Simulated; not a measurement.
**Simulated STM of 1T-CdClI, 2 layers, AB**

What would an STM show on 1T-CdClI, 2 layers, AB at several biases?

Method: plane-wave DFT, PBE-D4, built-in PAW, in the first sound run; inputs show where later runs differ.

### 1. Set-up

The cell holds 6 atoms: 2 I, 2 Cd and 2 Cl. Cell: a = 4.120 Å, b = 4.120 Å, c = 46.759 Å, α = 90.0°, β = 90.0°, γ = 120.0°. Vacuum lies along c.

### 2. Relaxation

The starting cell is a guess, so the in-plane lattice and the atoms are relaxed first, with the slab cut off from its images along the normal.

The input, input.yaml:

```yaml
crystal:
  lattice:
    - [4.12, 0.0, 0.0]
    - [-2.06, 3.5680246636, 0.0]
    - [0.0, 0.0, 46.7588025822]
  atoms:
    - { symbol: I, position: [0.6666666667, 0.3333333333, 0.4159644586] }
    - { symbol: Cd, position: [0.0, 0.0, 0.4466533133] }
    - { symbol: Cl, position: [0.3333333333, 0.6666666667, 0.465781844] }
    - { symbol: I, position: [0.0, 0.0, 0.534218156] }
    - { symbol: Cd, position: [0.3333333333, 0.6666666667, 0.5649070107] }
    - { symbol: Cl, position: [0.6666666667, 0.3333333333, 0.5840355414] }
  periodic: [true, true, false]
kpoints:
  mp_grid: { grid: [8, 8, 1] }
hamiltonian:
  xc: pbe
  dispersion: d4
scf:
  occupations: { method: fermi_dirac, width: 0.05 }
  convergence: { dr2_threshold: 1.0e-09 }
relax:
  f_tol: 0.015
  max_steps: 90
  cell: {}
output:
  write_potential: true
  write_density: true
  volumetric_format: npy
```

Launch:

```
$ dft run input.yaml --threads 4 --pin off --max-ram 6144MiB --backend cpu --events-out ev --progress --plain --runs-dir out
```

Numbers of over 12 decimals in the logs are rounded to 6 here.

What it wrote:

```text
Warning: relax.cell: scf.convergence.dr2_threshold = 1e-9 eV is looser than the 1.88125028001e-10 eV advised for a relaxation that steers and ends on the stress (1e-10 eV for each atom of the cell: 6, times the square of relax.cell.stress_2d_tol = 0.05 N/m over 17.9 Å (the atoms' height at the walk's start and 5 Å past either face), 2.800e-2 GPa, over a crystal's default 0.05). What an SCF threshold leaves in a stress goes as its square root, and in the free energy as the threshold itself, and one threshold admits the most on a small cell: [figures from the program's tests cut] Set scf.convergence.dr2_threshold to 1.88125028001e-10 eV or tighter. [rest of the remark cut]
Engine: dft, aarch64-unknown-linux-gnu
Pseudopotentials: kind: paw
Pseudopotential: I, paw, valence charge 17, recommended cutoff 420 eV (normal), I.paw
Pseudopotential: Cd, paw, valence charge 20, recommended cutoff 420 eV (normal), Cd.paw
Pseudopotential: Cl, paw, valence charge 7, recommended cutoff 420 eV (normal), Cl.paw
Functional definition: PBE
  parameter kappa = 0.804
  parameter beta = 0.066725
  exchange = pbe_x(kappa = kappa, mu = beta*pi^2/3)
  correlation = pbe_c(beta = beta)
Crystal: 6 atoms, lattice volume = 687.367 Å³
Basis set: ecut = 420 eV, 13297 PW (Γ), exchange–correlation on 60×60×640 points (8 copies of the dense FFT grid, shifted against one another)
Bands: 53, of which v1, the nominal top of the filled ones, is band 44 counted from 1 (43 counted from 0)
Symmetry: 6 space group operations
Space group: P3m1 (ITA 156), of the structure as read, at distance tolerance 8.8e-5 Å
k-points: 10 of 64 (time reversal used)
Non-local potential: I, projectors of the file, l = 0: 2, l = 1: 2, l = 2: 2, l = 3: 2
Non-local potential: Cd, projectors of the file, l = 0: 3, l = 1: 2, l = 2: 2, l = 3: 1
Non-local potential: Cl, projectors of the file, l = 0: 2, l = 1: 2, l = 2: 2
PAW form: soft (Blöchl's): semilocal exchange-correlation on the pseudo side does not see the compensation charge
PAW one-centre angular grid: I, 590 points (default); XC on 64 Gauss nodes
PAW one-centre angular grid: Cd, 590 points (default); XC on 64 Gauss nodes
PAW one-centre angular grid: Cl, 110 points (default); XC on 64 Gauss nodes
Initial density: superposition of atomic densities (neutral atoms: chi_scale 0, normalization atom), corrected by the library's trained network
Initial wavefunctions: pseudopotential atomic-orbital guess
Functional: x = pbe(κ = 0.804, μ = 0.219515), c = pbe(β = 0.066725)
SCF iter   1: F=—  HF=-33698.308678 eV  |F-HF|=—  |Δ(HF+E_count)|=         —  Δρ=7.95e-4  dr2=1.59e-2  ethr=1.77e-3  ⟨swp⟩=18.0  Hψ=3763  notcnv=0  defer=6
preconditioner: auto → Resta (q_TF=auto, 1.937 Å⁻¹)  ε∞=1.7  [insulator: Δε(μ)=2.498 eV  Ē_g=12.146 eV  σ=0.050 eV  W_gap=1.00  n_scr=106 (ndim 8)  ℏωp=10.2 eV  f_vac=0.758  D(μ)=0.00/eV (n_scr^D=0)  ε∞_Penn≈1.7  vacuum switching on, ρ_ref=1.1e-2 e/Å³]
SCF iter   2: F=—  HF=-33698.309527 eV  |F-HF|=—  |Δ(HF+E_count)|=   8.49e-4  Δρ=4.44e-4  dr2=5.50e-3  ethr=1.80e-5  ⟨swp⟩=3.9  Hψ=1351  notcnv=0  defer=45
SCF iter   3: F=—  HF=-33698.308712 eV  |F-HF|=—  |Δ(HF+E_count)|=   8.16e-4  Δρ=2.19e-4  dr2=3.78e-4  ethr=6.25e-6  ⟨swp⟩=3.1  Hψ=812  notcnv=0  defer=45
SCF iter   4: F=—  HF=-33698.309002 eV  |F-HF|=—  |Δ(HF+E_count)|=   2.90e-4  Δρ=6.89e-5  dr2=3.19e-5  ethr=4.29e-7  ⟨swp⟩=3.7  Hψ=1120  notcnv=0  defer=45
SCF iter   5: F=—  HF=-33698.308946 eV  |F-HF|=—  |Δ(HF+E_count)|=   5.54e-5  Δρ=2.27e-5  dr2=3.33e-6  ethr=3.62e-8  ⟨swp⟩=3.1  Hψ=1003  notcnv=0  defer=45
SCF iter   6: F=—  HF=-33698.309090 eV  |F-HF|=—  |Δ(HF+E_count)|=   1.43e-4  Δρ=8.76e-6  dr2=1.23e-6  ethr=3.79e-9  ⟨swp⟩=2.7  Hψ=971  notcnv=0  defer=45
SCF iter   7: F=—  HF=-33698.309090 eV  |F-HF|=—  |Δ(HF+E_count)|=   2.79e-7  Δρ=3.01e-6  dr2=2.45e-7  ethr=1.40e-9  ⟨swp⟩=3.2  Hψ=879  notcnv=0  defer=45
SCF iter   8: F=—  HF=-33698.309090 eV  |F-HF|=—  |Δ(HF+E_count)|=   9.29e-8  Δρ=1.26e-6  dr2=9.99e-9  ethr=2.78e-10  ⟨swp⟩=3.2  Hψ=801  notcnv=0  defer=45
SCF iter   9: F=-33698.309090 eV  HF=-33698.309090 eV  |F-HF|=8.83e-9  |Δ(HF+E_count)|=   3.87e-8  Δρ=3.39e-7  dr2=8.04e-10  ethr=1.14e-12  ⟨swp⟩=9.9  Hψ=4341  notcnv=0
SCF 1 converged in 9 iterations: F = -33698.309090 eV  dr2 = 8.04e-10
  greatest PAW one-centre occupation: 1.000 electrons in one spin orbital (limit 2), on the Cd atom at site 4 (counted from 0), in its partial waves of l = 0
relax step   1: F+E_penalty+E_count = -33698.30909003 eV  Δ(F+E_penalty+E_count) = +0.000e0 eV  max|allowed force component| = 2.569e0 eV/Å  Δτ_max = 0.0000 Å  P = +13.265 N/m  Ω = 687.367 Å³  fix = [c, alpha, beta]  reactions: c +0.000 N/m  (9 SCF iters, accepted)
Crystal: 6 atoms, lattice volume = 700.971 Å³
Basis set: ecut = 420 eV, 13507 PW (Γ), exchange–correlation on 60×60×640 points (8 copies of the dense FFT grid, shifted against one another)
Initial density: handed on by an earlier stage of this run
Initial wavefunctions: those handed on with the density
iter 1 solved again at ethr=6.41e-5 eV; its pass at ethr=3.10e-3 eV (dr2=5.64e-2 eV) is discarded
SCF iter   1: F=—  HF=-33699.703457 eV  |F-HF|=—  |Δ(HF+E_count)|=         —  Δρ=3.12e-3  dr2=5.48e-2  ethr=6.41e-5  ⟨swp⟩=5.3  Hψ=3483  notcnv=0  defer=3
preconditioner: auto → Resta (q_TF=auto, 1.931 Å⁻¹)  ε∞=1.7  [insulator: Δε(μ)=2.043 eV  Ē_g=11.843 eV  σ=0.050 eV  W_gap=1.00  n_scr=106 (ndim 8)  ℏωp=10.1 eV  f_vac=0.751  D(μ)=0.00/eV (n_scr^D=0)  ε∞_Penn≈1.7  vacuum switching on, ρ_ref=1.0e-2 e/Å³]
SCF iter   2: F=—  HF=-33699.692723 eV  |F-HF|=—  |Δ(HF+E_count)|=   1.07e-2  Δρ=1.56e-3  dr2=9.47e-3  ethr=6.22e-5  ⟨swp⟩=3.6  Hψ=887  notcnv=0  defer=2
SCF iter   3: F=—  HF=-33699.693242 eV  |F-HF|=—  |Δ(HF+E_count)|=   5.19e-4  Δρ=5.08e-4  dr2=4.95e-3  ethr=1.08e-5  ⟨swp⟩=4.7  Hψ=977  notcnv=0  defer=5
SCF iter   4: F=—  HF=-33699.692578 eV  |F-HF|=—  |Δ(HF+E_count)|=   6.64e-4  Δρ=1.96e-4  dr2=3.76e-4  ethr=5.62e-6  ⟨swp⟩=2.9  Hψ=765  notcnv=0  defer=14
SCF iter   5: F=—  HF=-33699.692591 eV  |F-HF|=—  |Δ(HF+E_count)|=   1.27e-5  Δρ=5.75e-5  dr2=2.05e-5  ethr=4.28e-7  ⟨swp⟩=3.0  Hψ=818  notcnv=0  defer=14
SCF iter   6: F=—  HF=-33699.692583 eV  |F-HF|=—  |Δ(HF+E_count)|=   7.39e-6  Δρ=2.42e-5  dr2=7.66e-6  ethr=2.33e-8  ⟨swp⟩=3.2  Hψ=975  notcnv=0  defer=14
SCF iter   7: F=—  HF=-33699.692715 eV  |F-HF|=—  |Δ(HF+E_count)|=   1.32e-4  Δρ=8.73e-6  dr2=1.43e-6  ethr=8.70e-9  ⟨swp⟩=2.9  Hψ=836  notcnv=0  defer=14
SCF iter   8: F=—  HF=-33699.692715 eV  |F-HF|=—  |Δ(HF+E_count)|=   6.45e-9  Δρ=3.05e-6  dr2=5.60e-8  ethr=1.62e-9  ⟨swp⟩=2.7  Hψ=802  notcnv=0  defer=14
[...]
SCF iter   9: F=—  HF=-33699.981681 eV  |F-HF|=—  |Δ(HF+E_count)|=   4.13e-8  Δρ=1.70e-6  dr2=1.36e-8  ethr=8.58e-11  ⟨swp⟩=3.0  Hψ=1031  notcnv=0  defer=39
SCF iter  10: F=-33699.981681 eV  HF=-33699.981681 eV  |F-HF|=6.40e-10  |Δ(HF+E_count)|=  9.82e-10  Δρ=3.48e-7  dr2=7.19e-10  ethr=1.14e-12  ⟨swp⟩=9.8  Hψ=4178  notcnv=0
SCF 3 converged in 10 iterations: F = -33699.981681 eV  dr2 = 7.19e-10
relax step   3: F+E_penalty+E_count = -33699.98168133 eV  Δ(F+E_penalty+E_count) = -2.890e-1 eV  max|allowed force component| = 4.273e-1 eV/Å  Δτ_max = 0.1943 Å  P = +0.666 N/m  Ω = 698.572 Å³  energy of the carried Pulay correction = -5.555e-4 eV  fix = [c, alpha, beta]  reactions: c +0.000 N/m  (10 SCF iters, accepted)
[...]
relax step   4: F+E_penalty+E_count = -33700.07086868 eV  Δ(F+E_penalty+E_count) = -8.919e-2 eV  max|allowed force component| = 8.911e-2 eV/Å  Δτ_max = 0.1938 Å  P = -0.326 N/m  Ω = 691.308 Å³  energy of the carried Pulay correction = -1.964e-4 eV  fix = [c, alpha, beta]  reactions: c -0.000 N/m  (10 SCF iters, accepted)
[...]
relax step   5: F+E_penalty+E_count = -33700.10560269 eV  Δ(F+E_penalty+E_count) = -3.473e-2 eV  max|allowed force component| = 8.898e-2 eV/Å  Δτ_max = 0.1784 Å  P = -0.379 N/m  Ω = 680.160 Å³  energy of the carried Pulay correction = +3.621e-4 eV  fix = [c, alpha, beta]  reactions: c -0.000 N/m  (10 SCF iters, accepted)
[...]
relax step   6: F+E_penalty+E_count = -33700.11104540 eV  Δ(F+E_penalty+E_count) = -5.443e-3 eV  max|allowed force component| = 3.522e-2 eV/Å  Δτ_max = 0.0800 Å  P = +0.032 N/m  Ω = 674.193 Å³  energy of the carried Pulay correction = +6.648e-4 eV  fix = [c, alpha, beta]  reactions: c +0.000 N/m  (10 SCF iters, accepted)
[...]
relax step   7: F+E_penalty+E_count = -33700.11159082 eV  Δ(F+E_penalty+E_count) = -5.454e-4 eV  max|allowed force component| = 2.270e-3 eV/Å  Δτ_max = 0.0150 Å  P = -0.015 N/m  Ω = 672.708 Å³  energy of the carried Pulay correction = +7.405e-4 eV  fix = [c, alpha, beta]  reactions: c -0.000 N/m  (8 SCF iters, accepted)
Initial wavefunctions: pseudopotential atomic-orbital guess (no wavefunctions were taken with the density)
iter 1 solved again at ethr=4.11e-6 eV; its pass at ethr=3.10e-3 eV (dr2=3.61e-3 eV) is discarded
SCF iter   1: F=—  HF=-33700.110819 eV  |F-HF|=—  |Δ(HF+E_count)|=         —  Δρ=1.87e-5  dr2=4.09e-7  ethr=4.11e-6  ⟨swp⟩=4.6  Hψ=5191  notcnv=0
eigensolver tolerance schedule: the retry pair's looser diagonalisation over-reported the residual by 8844.43 of it (diagonalisation noise at an unbounded share of the residual, at the tolerance the schedule requests for it); recorded, not acted on — ethr = c·dr2/N_el stays at c = 1.0e-1
preconditioner: auto → Resta (q_TF=auto, 1.944 Å⁻¹)  ε∞=1.8  [insulator: Δε(μ)=1.941 eV  Ē_g=11.647 eV  σ=0.050 eV  W_gap=1.00  n_scr=94 (ndim 8)  ℏωp=10.3 eV  f_vac=0.726  D(μ)=0.00/eV (n_scr^D=0)  ε∞_Penn≈1.8  vacuum switching on, ρ_ref=9.8e-3 e/Å³]
SCF iter   2: F=—  HF=-33700.110921 eV  |F-HF|=—  |Δ(HF+E_count)|=   1.03e-4  Δρ=8.76e-6  dr2=1.19e-7  ethr=4.64e-10  ⟨swp⟩=5.1  Hψ=1841  notcnv=0
SCF iter   3: F=—  HF=-33700.110921 eV  |F-HF|=—  |Δ(HF+E_count)|=   9.28e-8  Δρ=2.28e-6  dr2=6.79e-8  ethr=1.35e-10  ⟨swp⟩=2.6  Hψ=774  notcnv=0
SCF iter   4: F=—  HF=-33700.110921 eV  |F-HF|=—  |Δ(HF+E_count)|=   1.48e-9  Δρ=8.89e-7  dr2=1.84e-8  ethr=7.72e-11  ⟨swp⟩=3.4  Hψ=924  notcnv=0
SCF iter   5: F=-33700.110921 eV  HF=-33700.110921 eV  |F-HF|=9.46e-11  |Δ(HF+E_count)|=   2.06e-9  Δρ=2.97e-7  dr2=7.58e-10  ethr=1.14e-12  ⟨swp⟩=19.8  Hψ=4694  notcnv=0
SCF 8 converged in 5 iterations: F = -33700.110921 eV  dr2 = 7.58e-10
relax step   8: F+E_penalty+E_count = -33700.11092126 eV  Δ(F+E_penalty+E_count) = +6.696e-4 eV  max|allowed force component| = 2.219e-3 eV/Å  Δτ_max = 0.0000 Å  P = -0.018 N/m  Ω = 672.708 Å³  fix = [c, alpha, beta]  reactions: c -0.000 N/m  stress off target by 1.75e-2 N/m on what of the cell is left free  SCF on the basis re-selected at this cell (its energy is not comparable with the rows above)  (5 SCF iters)
basis re-selected at this cell: Δ(F+E_penalty+E_count) = +6.696e-4 eV, ΔP = -0.003 N/m vs the last step (what re-selecting the basis moved, of the pressure what is left beyond the Pulay correction that the steps carried, after the strain that the cell walked since its last selection, with what the two solves' SCF thresholds leave and, on support functions, any second-order correction that the steps lacked; it is no m [...]
WARN: The output density's exchange-correlation potential varies sharply where the density is thin. Do not read a vacuum level from v_tot or v_xc, or from such a field of the output density. On a cell that repeats whose density bears no net charge and no dipole along the vacuum's axis use v_es (v_loc + v_h of the components); under efield.dipole_correction with no amplitude use v_es + v_field, which holds any externa [...]
SCF converged after 5 iterations
Free energy (F): -33700.110921 eV
Harris-Foulkes:  -33700.110921 eV  (|F-HF|=9.46e-11)
Internal energy: -33700.110921 eV  (E = F + TS)
E sigma→0 (E₀):  -33700.110921 eV
Fermi energy:    -5.093043 eV
--- Per-component energies (eV) ---
  E_band       = -2897.340463
  E_kinetic    = 1708.064485
  E_local      = -391737.826587  (includes V_loc(G=0)·N_el)
  E_nonlocal   = -54.755729
  E_hartree    = 195020.142933
  E_xc         = -821.847031
  E_vxc        = -941.752776  (∫ρ·V_xc dr)
  E_paw        = -19120.258577  (= ΣΔE_a)
  E_vpaw       = -1911.355068  (= ΣTr[D̂ρ^β])
  E_aug_tail   = 0.000211  (compensation charges beyond the density's cutoff)
  E_ewald      = 181307.946892
  E_disp       = -1.577518  (pairwise vdW)
  E_smearing   = -0.000000  (= −TS)
  E_closure    = 0.000000  (closes the sum)
  Σ components = -33700.110921   (vs F -33700.110921, Δ=0.00e0)
--- Forces (eV/Å), atoms counted from 1 ---
  atom   1  I      0.00000000    -0.00000000     0.00179868
  atom   2  Cd     0.00000000    -0.00000000    -0.00109479
  atom   3  Cl     0.00000000     0.00000000    -0.00221828
  atom   4  I      0.00000000    -0.00000000     0.00180058
  atom   5  Cd     0.00000000    -0.00000000     0.00037355
  atom   6  Cl    -0.00000000     0.00000000    -0.00065587
  max |Σ_I F_I| component: 3.88e-6 eV/Å
--- 2D stress c σ (N/m, compression-positive) ---
       -0.017519      -0.000000      -0.000000
       -0.000000      -0.017519      -0.000000
       -0.000000      -0.000000      -0.000000
  P = ½ c Tr σ = -0.0175 N/m
--- Band table (eV; the first three rows and the last of 10) ---
  k-point 0: bands = [... 40 lower, -6.4819, -6.4819, -6.0882, -6.0882, -4.1471, -3.3860, -1.7591 (-1.7591°), -1.2823 (-1.2823°), ... 5 higher]
  k-point 1: bands = [... 40 lower, -7.0889, -6.6610, -6.5876, -6.1917, -3.7484, -3.1243, -1.2469 (-1.2469°), -0.8054 (-0.8054°), ... 5 higher]
  k-point 2: bands = [... 40 lower, -7.7022, -7.1624, -6.8052, -6.4027, -3.3510, -2.9207, -1.3477 (-1.3477°), -0.7682 (-0.7682°), ... 5 higher]
  k-point 9: bands = [... 40 lower, -7.8627, -7.5089, -7.3374, -6.9755, -3.3338, -2.8733, -0.3879, -0.1240, ... 5 higher]
  ° read free of the cell's end (the report's vacuum.weakly_bound_levels)
--- Relaxed structure (7 steps of the walk, 7 accepted, 1 SCFs on fresh bases) ---
  F+E_penalty+E_count = -33700.11092126 eV   max|allowed force component| = 2.219e-3 eV/Å   (the final SCF, on the basis selected at the relaxed cell)
  cell:  # Å, volume = 672.7076 Å³
    - [4.075831, 0, 0]
    - [-2.037916, 3.529773, 0]
    - [0, 0, 46.7588025822]
  atoms:
    - { symbol: I, position: [0.666667, 0.333333, 0.398965] }
    - { symbol: Cd, position: [-1.5431749822834236e-17, 0, 0.437468] }
    - { symbol: Cl, position: [0.333333, 0.666667, 0.466231] }
    - { symbol: I, position: [2.675692045589911e-19, 0, 0.534377] }
    - { symbol: Cd, position: [0.333333, 0.666667, 0.572760] }
    - { symbol: Cl, position: [0.666667, 0.333333, 0.601759] }
```

Elapsed: 2.1 min, on 4 threads of Arm Neoverse N1, shared host; peak memory 1.3 GiB.

Step by step:

```
step  energy less that of the first step (eV)  largest force component (eV/Å)  volume (Å³)
   1                                   0.0000                          2.5690       687.37
   2                                  -1.3836                          1.1544       700.97
   3                                  -1.6726                          0.4273       698.57
   4                                  -1.7618                          0.0891       691.31
   5                                  -1.7965                          0.0890       680.16
   6                                  -1.8020                          0.0352       674.19
   7                                  -1.8025                          0.0023       672.71
  8*                                  -1.8018                          0.0022       672.71
```

Relaxation steps marked * repeat the geometry before them on a plane-wave basis chosen anew for their cell, so energy and pressure can jump there.

Forces are held to the 6 operations that the run works with; a distortion that breaks them can't arise in this run.

```
cell as run  before  after  change
      a (Å)   4.120  4.076  -1.1 %
      b (Å)   4.120  4.076  -1.1 %
```

The atoms that moved most (Å, along periodic axes as changes of fractional coordinates times the final cell, across vacuum about the mean position):

```
atom     dx     dy      dz  length
 Cl6  0.000  0.000   0.829   0.829
  I1  0.000  0.000  -0.795   0.795
 Cd2  0.000  0.000  -0.430   0.430
 Cd5  0.000  0.000   0.367   0.367
 Cl3  0.000  0.000   0.021   0.021
  I4  0.000  0.000   0.007   0.007
```

The relaxed structure:

```xyz
6
Lattice="4.0758 0.0000 0.0000 -2.0379 3.5298 0.0000 0.0000 0.0000 46.7588" Properties=species:S:1:pos:R:3
I     2.0379    1.1766   18.6551
Cd    0.0000    0.0000   20.4555
Cl    0.0000    2.3532   21.8004
I     0.0000    0.0000   24.9868
Cd    0.0000    2.3532   26.7816
Cl    2.0379    1.1766   28.1375
```

Numbers from this step:

```
gap on the k-mesh : 1.941 eV
```

The lattice constant a goes from 4.120 to 4.076 Å.

(Continued in part 2 of 4.)

[Logs are printed without paths, hosts, clocks, repeated set-up lines and the standing remarks that a program may print on its own settings, such as how far it seeks lower states.]

[Hosts, paths, dates, database ids (printed as entryN), source tags and the programs' standing remarks are cut or masked in the printed files.]
